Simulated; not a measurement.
# Simulated STM of V(110)-(2x2)-As, longbridge site, part 2 of 4

Aim: Tersoff-Hamann images and vacuum spectra of V(110)-(2x2)-As, longbridge site.

Plane-wave DFT, r2SCAN, built-in PAW (the session's first sound run).

So far, work function, upper face (eV): step 2 (relaxing the slab) 5.30.

## 3. Images and spectra

This step: plane-wave DFT, r2SCAN, built-in PAW; Tersoff-Hamann images.

In the Tersoff-Hamann model the current follows the density of the states between the Fermi level and the bias, at the tip's place. That density is a faint tail, so the mesh is dense, empty bands are added and converged tightly, and narrow windows give the spectrum.

input.yaml reads:

```yaml
crystal:
  lattice:
    - [5.2307934389, 0.0, 0.0]
    - [1.743597813, 4.9316393488, 0.0]
    - [0.0, 0.0, 25.7332385286]
  atoms:
    - { symbol: V, position: [0.0, 0.0, 0.3303120977] }
    - { symbol: V, position: [0.0, 0.5, 0.3303120977] }
    - { symbol: V, position: [0.5, 0.0, 0.3303120977] }
    - { symbol: V, position: [0.5, 0.5, 0.3303120977] }
    - { symbol: V, position: [0.25, 0.25, 0.4132966967] }
    - { symbol: V, position: [0.25, 0.75, 0.4132966967] }
    - { symbol: V, position: [0.75, 0.25, 0.4132966967] }
    - { symbol: V, position: [0.75, 0.75, 0.4132966967] }
    - { symbol: V, position: [0.0, 0.0, 0.4929543745] }
    - { symbol: V, position: [0.0, 0.5, 0.4937758185] }
    - { symbol: V, position: [0.5, 0.0, 0.4937758185] }
    - { symbol: V, position: [0.5, 0.5, 0.4919024081] }
    - { symbol: V, position: [0.2406507195, 0.2406507195, 0.5734283765] }
    - { symbol: V, position: [0.2630436731, 0.7369563269, 0.5689304957] }
    - { symbol: V, position: [0.7369563269, 0.2630436731, 0.5689304957] }
    - { symbol: V, position: [0.7593492805, 0.7593492805, 0.5734283765] }
    - { symbol: As, position: [0.0, 0.0, 0.6396416885] }
kpoints:
  mp_grid: { grid: [12, 12, 1] }
hamiltonian:
  xc: r2scan
scf:
  occupations: { method: fermi_dirac, width: 0.05 }
  convergence: { dr2_threshold: 1.0e-09 }
  n_extra_bands: 33
efield:
  axis: 3
  dipole_correction: true
  ramp_position: 0.97
  ramp_width: 0.06
output:
  band_densities:
    - { e_range: [-0.2, 0] }
    - { e_range: [-0.7, 0] }
    - { e_range: [-1.5, 0] }
    - { e_range: [0, 0.2] }
    - { e_range: [0, 0.7] }
    - { e_range: [0, 1.5] }
    - { e_range: [-2.0, -1.8] }
    - { e_range: [-1.8, -1.6] }
    - { e_range: [-1.6, -1.4] }
    - { e_range: [-1.4, -1.2] }
    - { e_range: [-1.2, -1.0] }
    - { e_range: [-1.0, -0.8] }
    - { e_range: [-0.8, -0.6] }
    - { e_range: [-0.6, -0.4] }
    - { e_range: [-0.4, -0.2] }
    - { e_range: [0.2, 0.4] }
    - { e_range: [0.4, 0.6] }
    - { e_range: [0.6, 0.8] }
    - { e_range: [0.8, 1.0] }
    - { e_range: [1.0, 1.2] }
    - { e_range: [1.2, 1.4] }
    - { e_range: [1.4, 1.6] }
    - { e_range: [1.6, 1.8] }
    - { e_range: [1.8, 2.0] }
  band_residual_tolerance: 0.0001
  dos: { projected: true, e_range: [-5, 4] }
  write_potential: true
  write_density: true
  volumetric_format: npy
```

On the command line:

```sh
dft run input.yaml --threads 4 --pin off --max-ram 12288MiB --backend cpu --events-out ev --progress --plain --runs-dir out
```

Numbers of over 12 decimals in the logs are rounded to 6 here.

The program printed:

```text
[...]
Crystal: 17 atoms, lattice volume = 663.825 Å³
Basis set: ecut = 500 eV, 16809 PW (Γ), exchange–correlation on 160×160×768 points (64 copies of the dense FFT grid, shifted against one another)
Bands: 145, of which v1, the nominal top of the filled ones, is band 112 counted from 1 (111 counted from 0)
Symmetry: 4 space group operations
[...]
k-points: 43 of 144
[...]
SCF iter   1: F=—  HF=-51530.948304 eV  |F-HF|=—  |Δ(HF+E_count)|=         —  Δρ=1.34e-2  dr2=3.48e0  dr2_τ=3.34e-1  ethr=1.77e-3  p=-0.049 e·Å  D=-1.34e-2 V/Å  ΔV_dip=0.34 eV  dr2_dipole=2.29e-2  V_vac-E_F(+/−)=5.12/4.78 eV  ⟨swp⟩=9.0  Hψ=26881  notcnv=0  defer=185
[...]
SCF iter  12: F=-51531.212285 eV  HF=-51531.212285 eV  |F-HF|=1.60e-9  |Δ(HF+E_count)|=   4.29e-9  Δρ=2.87e-7  dr2=7.14e-10  dr2_τ=3.30e-11  ethr=1.00e-12  p=-0.048 e·Å  D=-1.31e-2 V/Å  ΔV_dip=0.34 eV  dr2_dipole=4.99e-11  V_vac-E_F(+/−)=5.30/4.96 eV  ⟨swp⟩=17.3  Hψ=27667  notcnv=0
SCF 1 converged in 12 iterations: F = -51531.212285 eV  dr2 = 7.14e-10
[...]
NSCF: frozen V_eff on 17 k-points
[...]
SCF converged after 12 iterations
Free energy (F): -51531.212285 eV
[...]
Internal energy: -51531.007621 eV  (E = F + TS)
E sigma→0 (E₀):  -51531.109953 eV
Entropy (-TS):   -0.204664 eV (-12.039 meV/atom)
Fermi energy:    2.493010 eV
Dipole field:    D = -0.013104 V/Å  (p = -0.048071 e·Å, saw-weighted, corrected)
Work function:   Φ+ = 5.3018 eV   Φ− = 4.9646 eV
[...]
--- Band table (eV; the first three rows and the last of 43) ---
  k-point 0: bands = [... 108 lower, 2.7214, 2.8230, 2.8465, 2.8675, 2.9728, 2.9984, 3.1457, 3.5334, ... 29 higher]
  k-point 1: bands = [... 108 lower, 2.6506, 2.7412, 2.8033, 2.8651, 2.9445, 3.0284, 3.1247, 3.4083, ... 29 higher]
  k-point 2: bands = [... 108 lower, 2.5138, 2.5595, 2.6719, 2.8022, 2.8429, 3.0107, 3.1154, 3.2017, ... 29 higher]
  k-point 42: bands = [... 108 lower, 2.4338, 2.5868, 2.6626, 2.7482, 2.8055, 2.8076, 2.8347, 2.8937, ... 29 higher]
--- Band densities, each state counted as filled ---
  window                                       electrons  max residual (eV)  cut levels
  e_range: [-0.2, 0]                            5.569444             4.0e-6           0
  e_range: [-0.7, 0]                           21.833333             4.0e-6           0
  e_range: [-1.5, 0]                           44.458333             4.0e-6           0
  e_range: [0, 0.2]                             4.944444             4.5e-5           0
  e_range: [0, 0.7]                            12.944444             4.8e-5           0
  e_range: [0, 1.5]                            24.666667             4.8e-5           0
  e_range: [-2, -1.8]                           3.250000             1.8e-6           0
  e_range: [-1.8, -1.6]                         2.555556             1.7e-6           0
  e_range: [-1.6, -1.4]                         3.236111             2.1e-6           0
  e_range: [-1.4, -1.2]                         4.763889             2.2e-6           0
  e_range: [-1.2, -1]                           7.013889             2.0e-6           0
  e_range: [-1, -0.8]                           6.513889             1.9e-6           0
  e_range: [-0.8, -0.6]                         6.027778             2.2e-6           0
  e_range: [-0.6, -0.4]                         5.986111             2.5e-6           0
  e_range: [-0.4, -0.2]                         7.166667             2.4e-6           0
  e_range: [0.2, 0.4]                           3.819444             4.7e-5           0
  e_range: [0.4, 0.6]                           3.111111             4.8e-5           0
  e_range: [0.6, 0.8]                           2.458333             3.7e-5           0
  e_range: [0.8, 1]                             2.666667             4.7e-5           0
  e_range: [1, 1.2]                             2.291667             3.4e-5           0
  e_range: [1.2, 1.4]                           3.138889             4.0e-5           0
  e_range: [1.4, 1.6]                           4.319444             3.5e-5           0
  e_range: [1.6, 1.8]                           4.750000             2.8e-5           0
  e_range: [1.8, 2]                             5.027778             3.5e-5           0
```

Elapsed: 4.9 min, on 4 threads of Intel Xeon Platinum 8488C (Sapphire Rapids), shared host; peak memory 7.4 GiB.

Reading the cycles: dr2 is the Hartree energy of the density residual (eV), the measure of convergence; HF is the Harris–Foulkes estimate of the energy, which meets the free energy F at convergence.

Numbers from this step:

```
energy at zero smearing        : -51531.1100 eV
work function, upper face      : 5.302 eV
work function, lower face      : 4.965 eV
dipole along the normal        : -0.04807 e·Å
decay constant at -0.2 V       : 1.313 Å⁻¹
decay constant at -0.7 V       : 1.337 Å⁻¹
decay constant at -1.5 V       : 1.373 Å⁻¹
decay constant at +0.2 V       : 1.269 Å⁻¹
decay constant at +0.7 V       : 1.269 Å⁻¹
decay constant at +1.5 V       : 1.234 Å⁻¹
step between the vacuum levels : 0.3372 eV
```

Tip height over the top atom over a1 and a2. Constant current at the density 1.085e-05 e/Å^3, sample bias +0.2 V.

Values in Å, 12 rows by 16 columns, each cell a mean:
```
3.46 3.45 3.41 3.33 3.19 3.02 2.82 2.59 2.42 2.47 2.67 2.90 3.12 3.26 3.36 3.43
3.38 3.38 3.35 3.29 3.17 3.02 2.82 2.60 2.39 2.36 2.49 2.71 2.96 3.12 3.24 3.33
3.23 3.25 3.24 3.19 3.08 2.94 2.77 2.57 2.36 2.29 2.32 2.47 2.72 2.91 3.06 3.16
2.98 3.02 3.03 2.99 2.90 2.78 2.63 2.47 2.32 2.26 2.24 2.27 2.41 2.59 2.75 2.88
2.69 2.74 2.76 2.74 2.67 2.58 2.47 2.37 2.30 2.26 2.25 2.25 2.28 2.36 2.47 2.59
2.45 2.47 2.47 2.46 2.42 2.38 2.34 2.30 2.29 2.29 2.30 2.31 2.34 2.37 2.39 2.42
2.56 2.47 2.39 2.32 2.27 2.26 2.26 2.27 2.30 2.35 2.43 2.51 2.59 2.63 2.64 2.62
2.85 2.75 2.62 2.46 2.31 2.25 2.24 2.26 2.34 2.46 2.59 2.73 2.85 2.91 2.93 2.92
3.12 3.03 2.91 2.74 2.51 2.34 2.26 2.27 2.39 2.56 2.75 2.91 3.05 3.12 3.16 3.16
3.32 3.26 3.16 3.03 2.81 2.59 2.40 2.32 2.43 2.63 2.85 3.03 3.18 3.27 3.33 3.34
3.43 3.39 3.31 3.19 3.01 2.80 2.57 2.41 2.44 2.64 2.86 3.06 3.23 3.33 3.40 3.43
3.48 3.45 3.39 3.29 3.13 2.95 2.72 2.51 2.44 2.59 2.81 3.02 3.22 3.34 3.42 3.47
```
Columns: a1 from 0 to 0.95; rows upwards: a2 from 0 to 0.95.

Tip height over the top atom over a1 and a2. Constant current at the density 8.508e-06 e/Å^3, sample bias -0.2 V.

Ten even steps from '0' (2.37 Å) to '9' (3.45 Å):
```
99998765321234578899
99998765421123567889
99988765321112456788
88887664321112345678
77776654321001234567
66666543210000123455
45554432110000012234
33433321100000001123
22222211000000001112
11111100000000011111
22111000000001122222
33211000000011233343
44322100000112344555
65543210000123456666
77654321001234566777
88765432111234667888
98876542111235678899
99887653211245678999
99988754321235678999
99998764321234678999
```
Columns: a1 from 0 to 0.95; rows upwards: a2 from 0 to 0.95.

Tip height over the top atom over a1 and a2. Constant current at the density 1.394e-07 e/Å^3, sample bias -0.7 V.

Ten even steps from '_' (4.69 Å) to '@' (5.27 Å):
```
@@@@@@@@%%##**++==--------==++**##%%@@@@
@@@@@@@@%%##**++==--::::--==++**##%%%%@@
@@@@@@%%%%##**++==--::::::--==++**##%%%%
%%%%%%%%##****++==--::..::::--==++**####
########****++==--::........::--==++****
**********++====--::..____....::--==++++
++++++++++====--::..________....::--====
==========----::..____________..::::----
----------::::..______________....::::--
----::::::....______________....::::::--
----::::....______________..::::--------
==----::::..____________..::----========
++====--::....________..::--====++++++++
**++++==--::....____..::--====++********
##****++==--::........::--==++****######
%%####**++==--::::..::--==++****##%%%%%%
@@%%%%##**++==--::::::--==++**##%%%%@@@@
@@@@%%%%##**++==--::::--==++**##%%@@@@@@
@@@@@@%%##**++==--------==++**##%%@@@@@@
@@@@@@@@%%##**++==------==++**##%%@@@@@@
```
Columns: a1 from 0 to 0.95; rows upwards: a2 from 0 to 0.95.

Tip height over the top atom over a1 and a2. Constant current at the density 7.605e-05 e/Å^3, sample bias -1.5 V.

Ten even steps from '0' (2.32 Å) to '9' (3.44 Å):
```
99998765422234678899
99998765432123567889
99988765431113456788
88887765421112345678
77777655321001234567
66666554321000123456
55555543210000012334
34444332110000001123
22332221100000001112
22211110000000111122
22111000000011222332
33211000000112334444
54332100000123455555
66543210001234556666
77654321001235567777
88765432111245677888
98876543111345678899
99887653212345678999
99988764322245678999
99998765322235678999
```
Columns: a1 from 0 to 0.95; rows upwards: a2 from 0 to 0.95.

Density over a1 and a2. Constant height 5 Å over the top atom, sample bias +0.7 V.

Values in units of 1e-7 e/Å³, 12 rows by 16 columns, each cell a mean:
```
3.1 3.0 2.8 2.5 2.1 1.8 1.5 1.3 1.2 1.3 1.4 1.6 2.0 2.4 2.7 3.0
2.7 2.7 2.6 2.4 2.0 1.7 1.5 1.3 1.2 1.2 1.3 1.4 1.7 2.0 2.3 2.6
2.3 2.3 2.2 2.1 1.8 1.6 1.4 1.2 1.1 1.1 1.1 1.2 1.4 1.7 1.9 2.1
1.8 1.8 1.8 1.7 1.5 1.4 1.2 1.1 1.0 1.0 1.0 1.1 1.2 1.3 1.5 1.6
1.4 1.4 1.4 1.4 1.3 1.2 1.1 1.0 0.9 0.9 0.9 1.0 1.1 1.2 1.3 1.3
1.3 1.3 1.2 1.2 1.1 1.0 1.0 0.9 0.9 0.9 0.9 1.0 1.1 1.1 1.2 1.2
1.3 1.3 1.2 1.1 1.0 1.0 0.9 0.9 0.9 1.0 1.0 1.1 1.2 1.3 1.3 1.4
1.6 1.5 1.4 1.2 1.1 1.0 1.0 0.9 1.0 1.1 1.2 1.3 1.5 1.6 1.6 1.6
2.0 1.9 1.7 1.5 1.3 1.1 1.0 1.0 1.1 1.2 1.3 1.5 1.8 1.9 2.0 2.1
2.5 2.4 2.1 1.8 1.5 1.3 1.2 1.1 1.2 1.3 1.5 1.7 2.1 2.3 2.5 2.6
3.0 2.8 2.5 2.2 1.8 1.5 1.3 1.2 1.2 1.3 1.6 1.8 2.2 2.6 2.8 3.0
3.2 3.1 2.8 2.5 2.0 1.7 1.5 1.3 1.3 1.3 1.5 1.8 2.2 2.6 2.9 3.1
```
Columns: a1 from 0 to 0.95; rows upwards: a2 from 0 to 0.95.

The local density of states 4 A over the top atom by energy, zero at the Fermi level; values in e/(Å³ eV):

| energy (eV) | mean over the cell | over As (atom 17) | over V (atom 13) |
| --- | --- | --- | --- |
| -1.90 | 1.6e-6 | 5.0e-6 | 9.6e-7 |
| -1.70 | 1.3e-6 | 3.4e-6 | 6.7e-7 |
| -1.50 | 3.5e-6 | 9.8e-6 | 2.0e-6 |
| -1.30 | 4.6e-6 | 1.3e-5 | 3.2e-6 |
| -1.10 | 3.3e-6 | 9.8e-6 | 1.9e-6 |
| -0.90 | 2.6e-6 | 7.7e-6 | 1.7e-6 |
| -0.70 | 2.5e-6 | 7.5e-6 | 1.6e-6 |
| -0.50 | 3.1e-6 | 7.6e-6 | 2.3e-6 |
| -0.30 | 2.6e-6 | 8.1e-6 | 1.7e-6 |
| -0.10 | 3.1e-6 | 8.6e-6 | 2.1e-6 |
| 0.10 | 4.2e-6 | 1.2e-5 | 2.7e-6 |
| 0.30 | 3.2e-6 | 8.7e-6 | 2.2e-6 |
| 0.50 | 1.6e-6 | 3.4e-6 | 1.3e-6 |
| 0.70 | 2.4e-6 | 6.3e-6 | 2.1e-6 |
| 0.90 | 2.9e-6 | 8.9e-6 | 2.0e-6 |
| 1.10 | 2.8e-6 | 8.7e-6 | 1.9e-6 |
| 1.30 | 5.0e-6 | 1.4e-5 | 3.3e-6 |
| 1.50 | 5.9e-6 | 1.7e-5 | 4.1e-6 |
| 1.70 | 5.9e-6 | 1.5e-5 | 4.3e-6 |
| 1.90 | 5.5e-6 | 1.3e-5 | 4.1e-6 |

States from 0 to 0.2 eV. Planar mean of the window's density against height over the top atom:

| height over the top atom (Å) | planar mean of the window's density (e/Å³) |
| --- | --- |
| 1.50 | 4.8e-4 |
| 1.75 | 2.7e-4 |
| 2.00 | 1.4e-4 |
| 2.25 | 7.5e-5 |
| 2.50 | 3.9e-5 |
| 2.75 | 2.1e-5 |
| 3.00 | 1.1e-5 |
| 3.25 | 5.7e-6 |
| 3.50 | 3.0e-6 |
| 3.75 | 1.6e-6 |
| 4.00 | 8.4e-7 |
| 4.25 | 4.5e-7 |
| 4.50 | 2.4e-7 |
| 4.75 | 1.3e-7 |
| 5.00 | 6.8e-8 |
| 5.25 | 3.7e-8 |
| 5.50 | 2.0e-8 |
| 5.75 | 1.1e-8 |
| 6.00 | 5.8e-9 |
| 6.25 | 3.1e-9 |
| 6.50 | 1.7e-9 |
| 6.75 | 9.4e-10 |
| 7.00 | 5.2e-10 |
| 7.25 | 2.9e-10 |

Projected DOS per atom over height of the atomic layer and energy from the Fermi level. Layers: V4 V4 V4 V4 As from below.

Ten even steps from '_' (0.09 states/eV) to '@' (2.77 states/eV), each cell a mean:
```
@@@@****__
%%++++##__
**----**__
++::::==__
--....::__
--....--__
==::--==..
**====**..
@@++++**..
##++++**::
##%%##++::
----==--==
::::::--==
----------
--++==--==
::------++
..::--::==
__......::
________..
__________
__________
__________
```
Columns: height of the atomic layer (Å) from 8.5 to 16.5 (not evenly spaced); rows upwards: energy from the Fermi level (eV) from -4.97 to 2.52.

Band density in the ca plane at fractional y = 0.000, with atoms of V and As within 0.2 Å of it.

Ten steps, logarithmic in the rise over the least value, from '0' (0.00 Å⁻³) to '9' (0.29 Å⁻³), each cell a mean:
```
57996432233357874322222211332100000000000000
45764333333345653333333323321100000000000000
34543223333334433233433322211000000000000000
34443223333334432234543221110000000000000000
45654333333335543234443211100000000000000000
46885332223347764323333211000000000000000000
58997432123358974322332211000000000000000000
47986432223357874323333211000000000000000000
45774332233345653333443211000000000000000000
34543233333334433234543221110000000000000000
34443223333334432234443222111000000000000000
45654333333334543333333322221100000000000000
46885332333346764332223222321100000000000000
58997432233458974322122200332100000000000000
```
Columns run along c (16.0 Å, from fractional 0.30 to 0.92 of the cell), rows up along a (5.2 Å). Atoms in or near the plane, at fractional coordinates: V at (0.33, 0.00), V at (0.33, 0.50), V at (0.49, 0.00), V at (0.49, 0.50), As at (0.64, 0.00).

Band density in the ca plane at fractional y = 0.000, with atoms of V and As within 0.2 Å of it.

Ten steps, logarithmic in the rise over the least value, from '0' (0.0 Å⁻³) to '9' (1.2 Å⁻³), each cell a mean:
```
57996433333457874332222211332111111111111111
45765333333345643333222323321111111111111111
44543333333334433333333222211111111111111111
34443333343333332234433222111111111111111111
45654333333334543333433211111111111111111111
46886433333446764333332211111111111111111111
58997533333458975333332211111111111111111111
57996433333457874333332211111111111111111111
45765333333345653333333211111111111111111111
44543333343334433334433221111111111111111111
34443333343333332233433222211111111111111111
45654333333334543333322333221111111111111111
46886433333346764332222222322111111111111111
58997433333458975332222200332111111111111111
```
Columns run along c (16.0 Å, from fractional 0.30 to 0.92 of the cell), rows up along a (5.2 Å). Atoms in or near the plane, at fractional coordinates: V at (0.33, 0.00), V at (0.33, 0.50), V at (0.49, 0.00), V at (0.49, 0.50), As at (0.64, 0.00).

Band density in the ca plane at fractional y = 0.000, with atoms of V and As within 0.2 Å of it.

Ten steps, logarithmic in the rise over the least value, from '0' (0.0 Å⁻³) to '9' (2.2 Å⁻³), each cell a mean:
```
57986443334458875432233312442211111111111111
45765443444446654333333333432111111111111111
34544334444444443334333333322111111111111111
34444334444444443334443222211111111111111111
45654434444445543334433222111111111111111111
46886443334457864333332221111111111111111111
58997543334468985433332211111111111111111111
57986543334458875333332211111111111111111111
45765444444445654334433221111111111111111111
34544334444444443334443222211111111111111111
34444334444444443334433332221111111111111111
45554434444445543333333333332111111111111111
46876443334457764333233333432211111111111111
58997543334468985432233200443211111111111111
```
Columns run along c (16.0 Å, from fractional 0.30 to 0.92 of the cell), rows up along a (5.2 Å). Atoms in or near the plane, at fractional coordinates: V at (0.33, 0.00), V at (0.33, 0.50), V at (0.49, 0.00), V at (0.49, 0.50), As at (0.64, 0.00).

By hand: a state at energy E under a flat barrier decays with κ = 0.512 √(barrier in eV) Å⁻¹. For the window at +0.2 V the mean barrier is 5.30 − (+0.10) = 5.20 eV, so κ = 1.17 Å⁻¹ for states at the zone centre; the fit gives 1.27 Å⁻¹. It is larger, as for states with momentum along the surface, which decay faster.

Over the biases and setpoints the corrugation runs from 0.52 to 1.3 Å.

[end of part 2 of 4]

[Logs are printed without paths, hosts, clocks, repeated set-up lines and the standing remarks that a program may print on its own settings, such as how far it seeks lower states.]

[Hosts, paths, dates, database ids (printed as entryN), source tags and the programs' standing remarks are cut or masked in the printed files.]
